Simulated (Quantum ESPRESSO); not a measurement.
# Band extrema and thermoelectric coefficients of GaN, part 3 of 5

Aim: where do the bands of GaN have their extrema, how heavy are electrons and holes, and what Seebeck coefficient follows?

Quantum ESPRESSO 7.5; DFT PBEsol, scalar-relativistic, plane waves, GBRV ultrasoft pseudopotentials.

So far, gap on the ground-state mesh (eV): step 2 (a first look on a coarse mesh) 1.71; step 3 (relaxation) 1.73. The relaxed cell has a = 4.496 Å (conventional setting).

## Step 4: Ground state

The self-consistent density of the unstrained cell, on which its band runs build.

Input file scf.in:

```
&CONTROL
  calculation = 'scf'
  prefix      = 'x'
  outdir      = './tmp'
  pseudo_dir  = './pseudo'
  tprnfor     = .true.
  tstress     = .true.
/
&SYSTEM
  ibrav       = 0
  nat         = 2
  ntyp        = 2
  ecutwfc     = 45.0
  ecutrho     = 270.0
  occupations = 'fixed'
  nbnd        = 14
/
&ELECTRONS
  conv_thr         = 1.0d-12
  mixing_beta      = 0.7
  electron_maxstep = 100
/
ATOMIC_SPECIES
 Ga     69.7230  Ga.upf
 N      14.0070  N.upf
CELL_PARAMETERS angstrom
     0.000000000    2.247900469    2.247900469
     2.247900469    0.000000000    2.247900469
     2.247900469    2.247900469    0.000000000
ATOMIC_POSITIONS crystal
 Ga     0.000000000   0.000000000   0.000000000
 N      0.250000000   0.250000000   0.250000000
K_POINTS automatic
 10 10 10 0 0 0
```

Run with:

```console
$ OMP_NUM_THREADS=1 mpirun -n 4 pw.x -nk 4 -in scf.in > scf.out
```

What it wrote:

```text
[banner, memory and clock lines left out]
Program PWSCF v.7.5

     Message from routine setup:
     using ibrav=0 with symmetry is DISCOURAGED, use correct ibrav instead

     G-vector sticks info

     bravais-lattice index     =            0
     lattice parameter (alat)  =       6.0075  a.u.
     unit-cell volume          =     153.3055 (a.u.)^3
     number of atoms/cell      =            2
     number of atomic types    =            2
     number of electrons       =        24.00
     number of Kohn-Sham states=           14
     kinetic-energy cutoff     =      45.0000  Ry
     charge density cutoff     =     270.0000  Ry
     scf convergence threshold =      1.0E-12
     mixing beta               =       0.7000
     number of iterations used =            8  plain     mixing
     Exchange-correlation= SLA  PW   PSX  PSC
                           (   1   4  10   8   0   0   0)

     celldm(1)=   6.007461  celldm(2)=   0.000000  celldm(3)=   0.000000
     celldm(4)=   0.000000  celldm(5)=   0.000000  celldm(6)=   0.000000

     crystal axes: (cart. coord. in units of alat)
               a(1) = (   0.000000   0.707107   0.707107 )
               a(2) = (   0.707107   0.000000   0.707107 )
               a(3) = (   0.707107   0.707107   0.000000 )

     reciprocal axes: (cart. coord. in units 2 pi/alat)
               b(1) = ( -0.707107  0.707107  0.707107 )
               b(2) = (  0.707107 -0.707107  0.707107 )
               b(3) = (  0.707107  0.707107 -0.707107 )

     PseudoPot. # 1 for Ga read from file:
     ./pseudo/Ga.upf
     Pseudo is Ultrasoft + core correction, Zval = 19.0
     Using radial grid of  871 points,  6 beta functions with:
                l(1) =   0
                l(2) =   0
                l(3) =   1
                l(4) =   1
                l(5) =   2
                l(6) =   2
     Q(r) pseudized with  8 coefficients,  rinner =    1.250   1.250   1.250
                                                       1.250   1.250

     PseudoPot. # 2 for N  read from file:
     ./pseudo/N.upf
     Pseudo is Ultrasoft + core correction, Zval =  5.0
     Using radial grid of  729 points,  4 beta functions with:
                l(1) =   0
                l(2) =   0
                l(3) =   1
                l(4) =   1
     Q(r) pseudized with  8 coefficients,  rinner =    0.900   0.900   0.900

     atomic species   valence    mass     pseudopotential
     Ga               19.00    69.72300     Ga( 1.00)
     N                 5.00    14.00700     N ( 1.00)

     24 Sym. Ops. (no inversion) found

   Cartesian axes

     site n.     atom                  positions (alat units)
         1        Ga     tau(   1) = (   0.0000000   0.0000000   0.0000000  )
         2        N      tau(   2) = (   0.3535534   0.3535534   0.3535534  )

     number of k points=    47
                       cart. coord. in units 2pi/alat
        k(    1) = (   0.0000000   0.0000000   0.0000000), wk =   0.0020000
        k(    2) = (   0.0707107   0.0707107  -0.0707107), wk =   0.0160000
        k(    3) = (   0.1414214   0.1414214  -0.1414214), wk =   0.0160000
        k(    4) = (   0.2121320   0.2121320  -0.2121320), wk =   0.0160000
        k(    5) = (   0.2828427   0.2828427  -0.2828427), wk =   0.0160000
        k(    6) = (  -0.3535534  -0.3535534   0.3535534), wk =   0.0080000
        k(    7) = (   0.1414214  -0.0000000   0.0000000), wk =   0.0120000
        k(    8) = (   0.2121320   0.0707107  -0.0707107), wk =   0.0480000
        k(    9) = (   0.2828427   0.1414214  -0.1414214), wk =   0.0480000
        k(   10) = (   0.3535534   0.2121320  -0.2121320), wk =   0.0480000
        k(   11) = (  -0.2828427  -0.4242641   0.4242641), wk =   0.0480000
        k(   12) = (  -0.2121320  -0.3535534   0.3535534), wk =   0.0480000
        k(   13) = (  -0.1414214  -0.2828427   0.2828427), wk =   0.0480000
        k(   14) = (  -0.0707107  -0.2121320   0.2121320), wk =   0.0480000
        k(   15) = (   0.0000000  -0.1414214   0.1414214), wk =   0.0240000
        k(   16) = (   0.2828427  -0.0000000   0.0000000), wk =   0.0120000
[...]
k(   40) = (   0.0000000  -0.2828427   0.4242641), wk =   0.0480000
        k(   41) = (  -0.1414214  -0.5656854   0.7071068), wk =   0.0480000
        k(   42) = (  -0.0707107  -0.4949747   0.6363961), wk =   0.0960000
        k(   43) = (   0.0000000  -0.4242641   0.5656854), wk =   0.0480000
        k(   44) = (  -0.7071068   0.1414214   0.0000000), wk =   0.0240000
        k(   45) = (  -0.1414214  -0.4242641   0.7071068), wk =   0.0480000
        k(   46) = (  -0.0707107  -0.3535534   0.6363961), wk =   0.0480000
        k(   47) = (  -0.7071068   0.2828427   0.0000000), wk =   0.0240000

     Dense  grid:    11575 G-vectors     FFT dimensions: (  32,  32,  32)

     Smooth grid:     6231 G-vectors     FFT dimensions: (  25,  25,  25)

     Check: negative core charge=   -0.000001

     Initial potential from superposition of free atoms

     starting charge      23.0000, renormalised to      24.0000
     Starting wfcs are   16 randomized atomic wfcs

     per-process dynamical memory:    15.9 Mb

     Self-consistent Calculation

     iteration #  1     ecut=    45.00 Ry     beta= 0.70
     Davidson diagonalization with overlap
     ethr =  1.00E-02,  avg # of iterations =  2.3

     total energy              =    -432.04907263 Ry
     estimated scf accuracy    <       5.15863198 Ry

     iteration #  2     ecut=    45.00 Ry     beta= 0.70
     Davidson diagonalization with overlap
     ethr =  1.00E-02,  avg # of iterations =  3.0

     total energy              =    -434.45294158 Ry
     estimated scf accuracy    <       5.00666182 Ry

     iteration #  3     ecut=    45.00 Ry     beta= 0.70
     Davidson diagonalization with overlap
     ethr =  1.00E-02,  avg # of iterations =  2.0

     total energy              =    -435.17123795 Ry
     estimated scf accuracy    <       0.23359083 Ry

     iteration #  4     ecut=    45.00 Ry     beta= 0.70
     Davidson diagonalization with overlap
     ethr =  9.73E-04,  avg # of iterations =  2.0

     total energy              =    -435.15564105 Ry
     estimated scf accuracy    <       0.05456852 Ry

     iteration #  5     ecut=    45.00 Ry     beta= 0.70
     Davidson diagonalization with overlap
     ethr =  2.27E-04,  avg # of iterations =  2.0

     total energy              =    -435.16876207 Ry
     estimated scf accuracy    <       0.00038910 Ry

     iteration #  6     ecut=    45.00 Ry     beta= 0.70
     Davidson diagonalization with overlap
     ethr =  1.62E-06,  avg # of iterations =  4.6

[...]
iteration # 13     ecut=    45.00 Ry     beta= 0.70
     Davidson diagonalization with overlap
     ethr =  1.00E-13,  avg # of iterations =  2.0

     End of self-consistent calculation

          k = 0.0000 0.0000 0.0000 (   749 PWs)   bands (ev):

   -81.6765 -81.6765 -81.6765  -5.1748  -2.6008  -2.6008  -2.6008  -2.2661
    -2.2661  10.8184  10.8184  10.8184  12.5506  21.0766

          k = 0.0707 0.0707-0.0707 (   785 PWs)   bands (ev):

   -81.6778 -81.6773 -81.6773  -5.0598  -2.5867  -2.5867  -2.5637  -2.2676
    -2.2676   9.7128  10.7092  10.7092  13.4052  20.5688

          k = 0.1414 0.1414-0.1414 (   794 PWs)   bands (ev):

   -81.6785 -81.6776 -81.6776  -4.7680  -2.5539  -2.5539  -2.4054  -2.2665
    -2.2665   7.8832  10.4411  10.4411  14.4772  19.7828

          k = 0.2121 0.2121-0.2121 (   778 PWs)   bands (ev):

   -81.6784 -81.6775 -81.6775  -4.4540  -2.5246  -2.5246  -2.2527  -2.2527
    -2.0097   5.9820  10.1385  10.1385  15.1471  19.4167

          k = 0.2828 0.2828-0.2828 (   778 PWs)   bands (ev):

   -81.6787 -81.6776 -81.6776  -4.2638  -2.5119  -2.5119  -2.2296  -2.2296
    -1.3856   4.3689   9.9122   9.9122  15.3896  19.4301

          k =-0.3536-0.3536 0.3536 (   778 PWs)   bands (ev):

   -81.6787 -81.6777 -81.6777  -4.2085  -2.5096  -2.5096  -2.2180  -2.2180
    -1.0076   3.6549   9.8294   9.8294  15.4307  19.4822

          k = 0.1414-0.0000 0.0000 (   781 PWs)   bands (ev):

   -81.6778 -81.6772 -81.6772  -5.0218  -2.5741  -2.5741  -2.5677  -2.2770
    -2.2586   9.7230  10.4949  10.4949  13.6760  20.2296

          k = 0.2121 0.0707-0.0707 (   791 PWs)   bands (ev):

   -81.6781 -81.6778 -81.6775  -4.7903  -2.5536  -2.5401  -2.4589  -2.2758
    -2.2511   8.3815  10.1519  10.2687  14.5911  19.5476

          k = 0.2828 0.1414-0.1414 (   784 PWs)   bands (ev):

   -81.6781 -81.6778 -81.6777  -4.4879  -2.5269  -2.5066  -2.3194  -2.2382
    -2.0859   6.6174   9.8281   9.9300  15.4058  19.1688

          k = 0.3536 0.2121-0.2121 (   783 PWs)   bands (ev):

   -81.6785 -81.6779 -81.6778  -4.2712  -2.5117  -2.4901  -2.2801  -2.2212
    -1.5167   4.9401   9.5453   9.6359  15.8506  18.9894

          k =-0.2828-0.4243 0.4243 (   781 PWs)   bands (ev):

   -81.6785 -81.6780 -81.6779  -4.1849  -2.5080  -2.4876  -2.2474  -2.2170
    -0.9809   3.8821   9.2494   9.6300  16.0140  18.8580

          k =-0.2121-0.3536 0.3536 (   788 PWs)   bands (ev):

   -81.6788 -81.6781 -81.6779  -4.2019  -2.5071  -2.4914  -2.2364  -2.2363
    -1.1109   4.1215   9.1305   9.8077  16.0285  18.9192

          k =-0.1414-0.2828 0.2828 (   790 PWs)   bands (ev):

   -81.6786 -81.6779 -81.6779  -4.3306  -2.5108  -2.5045  -2.2667  -2.2518
    -1.7217   5.4619   9.2337  10.1151  15.8227  19.1643

          k =-0.0707-0.2121 0.2121 (   792 PWs)   bands (ev):

   -81.6784 -81.6779 -81.6777  -4.5890  -2.5344  -2.5286  -2.3113  -2.2827
    -2.1823   7.1875   9.5707  10.4526  15.2025  19.5027

          k = 0.0000-0.1414 0.1414 (   783 PWs)   bands (ev):

   -81.6781 -81.6773 -81.6772  -4.8859  -2.5698  -2.5593  -2.4917  -2.2787
    -2.2557   8.7655  10.1361  10.6893  14.2233  20.0306

          k = 0.2828-0.0000 0.0000 (   785 PWs)   bands (ev):

   -81.6782 -81.6775 -81.6775  -4.6419  -2.5010  -2.5010  -2.4577  -2.2492
    -2.2387   8.1546   9.7280   9.7280  15.0511  18.7332

          k = 0.3536 0.0707-0.0707 (   792 PWs)   bands (ev):

[...]
k = 0.4243 0.1414-0.1414 (   797 PWs)   bands (ev):

[...]
k =-0.2121-0.4950 0.4950 (   782 PWs)   bands (ev):

[...]
k =-0.1414-0.4243 0.4243 (   775 PWs)   bands (ev):

[...]
k =-0.0707-0.3536 0.3536 (   783 PWs)   bands (ev):

[...]
k = 0.0000-0.2828 0.2828 (   789 PWs)   bands (ev):

[...]
k = 0.4243 0.0000-0.0000 (   801 PWs)   bands (ev):

[...]
k = 0.4950 0.0707-0.0707 (   781 PWs)   bands (ev):

[...]
k =-0.1414-0.5657 0.5657 (   773 PWs)   bands (ev):

[...]
k =-0.0707-0.4950 0.4950 (   779 PWs)   bands (ev):

[...]
k =-0.0000-0.4243 0.4243 (   780 PWs)   bands (ev):

[...]
k = 0.5657-0.0000 0.0000 (   789 PWs)   bands (ev):

[...]
k =-0.0707-0.6364 0.6364 (   772 PWs)   bands (ev):

[...]
k = 0.0000-0.5657 0.5657 (   774 PWs)   bands (ev):

[...]
k =-0.7071 0.0000 0.0000 (   790 PWs)   bands (ev):

[...]
k = 0.2828 0.1414 0.0000 (   788 PWs)   bands (ev):

[...]
k = 0.3536 0.2121-0.0707 (   784 PWs)   bands (ev):

[...]
k =-0.2828-0.4243 0.5657 (   789 PWs)   bands (ev):

[...]
k =-0.2121-0.3536 0.4950 (   782 PWs)   bands (ev):

[...]
k = 0.4243 0.1414-0.0000 (   786 PWs)   bands (ev):

[...]
k =-0.2121-0.4950 0.6364 (   783 PWs)   bands (ev):

[...]
k =-0.1414-0.4243 0.5657 (   776 PWs)   bands (ev):

[...]
k =-0.0707-0.3536 0.4950 (   776 PWs)   bands (ev):

[...]
k = 0.0000-0.2828 0.4243 (   779 PWs)   bands (ev):

   -81.6785 -81.6779 -81.6778  -4.1683  -2.4860  -2.4406  -2.3160  -2.2465
[...]
k =-0.1414-0.5657 0.7071 (   775 PWs)   bands (ev):

   -81.6784 -81.6781 -81.6779  -4.0688  -2.4773  -2.3709  -2.3131  -2.2037
[...]
k =-0.0707-0.4950 0.6364 (   772 PWs)   bands (ev):

   -81.6782 -81.6781 -81.6779  -4.0361  -2.4731  -2.3792  -2.2955  -2.2195
[...]
k = 0.0000-0.4243 0.5657 (   773 PWs)   bands (ev):

   -81.6782 -81.6780 -81.6780  -4.0421  -2.4752  -2.3853  -2.2944  -2.2452
    -0.3995   4.9211   6.4621   8.3980  16.5748  18.7844

          k =-0.7071 0.1414 0.0000 (   766 PWs)   bands (ev):

   -81.6782 -81.6779 -81.6778  -4.0243  -2.4950  -2.3355  -2.2827  -2.2019
    -0.4692   4.7240   7.6821   7.7197  14.8903  17.9898

          k =-0.1414-0.4243 0.7071 (   770 PWs)   bands (ev):

   -81.6783 -81.6779 -81.6778  -4.0571  -2.4569  -2.4218  -2.2923  -2.2380
    -0.5893   5.0303   7.0089   8.1395  16.8406  18.7651

          k =-0.0707-0.3536 0.6364 (   774 PWs)   bands (ev):

   -81.6783 -81.6781 -81.6780  -4.0362  -2.4611  -2.4111  -2.2748  -2.2509
    -0.3646   4.9320   6.7561   7.8339  17.0462  18.9006

          k =-0.7071 0.2828 0.0000 (   772 PWs)   bands (ev):

   -81.6783 -81.6781 -81.6779  -4.0230  -2.4560  -2.4085  -2.2711  -2.2391
    -0.3012   4.9800   7.1483   7.1656  16.5532  19.0346

     highest occupied, lowest unoccupied level (ev):    10.8184   12.5506

!    total energy              =    -435.16895555 Ry
     estimated scf accuracy    <          4.6E-14 Ry

     The total energy is the sum of the following terms:
     one-electron contribution =    -336.20200309 Ry
     hartree contribution      =     180.75130286 Ry
     xc contribution           =     -53.47502387 Ry
     ewald contribution        =    -226.24323145 Ry

     convergence has been achieved in  13 iterations

     Forces acting on atoms (cartesian axes, Ry/au):

     atom    1 type  1   force =    -0.00000000   -0.00000000    0.00000000
     atom    2 type  2   force =    -0.00000000   -0.00000000    0.00000000

     Total force =     0.000000     Total SCF correction =     0.000000

     Computing stress (Cartesian axis) and pressure

          total   stress  (Ry/bohr**3)                   (kbar)     P=       -0.06
  -0.00000039  -0.00000000  -0.00000000           -0.06       -0.00       -0.00
  -0.00000000  -0.00000039  -0.00000000           -0.00       -0.06       -0.00
  -0.00000000  -0.00000000  -0.00000039           -0.00       -0.00       -0.06

     XML data file, charge density, pseudopotentials, collected wavefunctions
```

Run time: 3.6 s. Hardware: 4 MPI ranks of Arm Neoverse V1, shared host; peak memory 0.08 GiB.

This step gave:

```yaml
pressure: -0.006000 GPa
```

At this level the gap is 1.73 eV on the k-mesh of the self-consistent run, which can miss the band edges.

[end of part 3 of 5]

[Launcher and loader lines and one remark on files are left out of these logs.]

[Logs are printed without paths, hosts, clocks, repeated set-up lines and the standing remarks that a program may print on its own settings, such as how far it seeks lower states.]

[Hosts, paths, dates, database ids (printed as entryN), source tags and the programs' standing remarks are cut or masked in the printed files.]
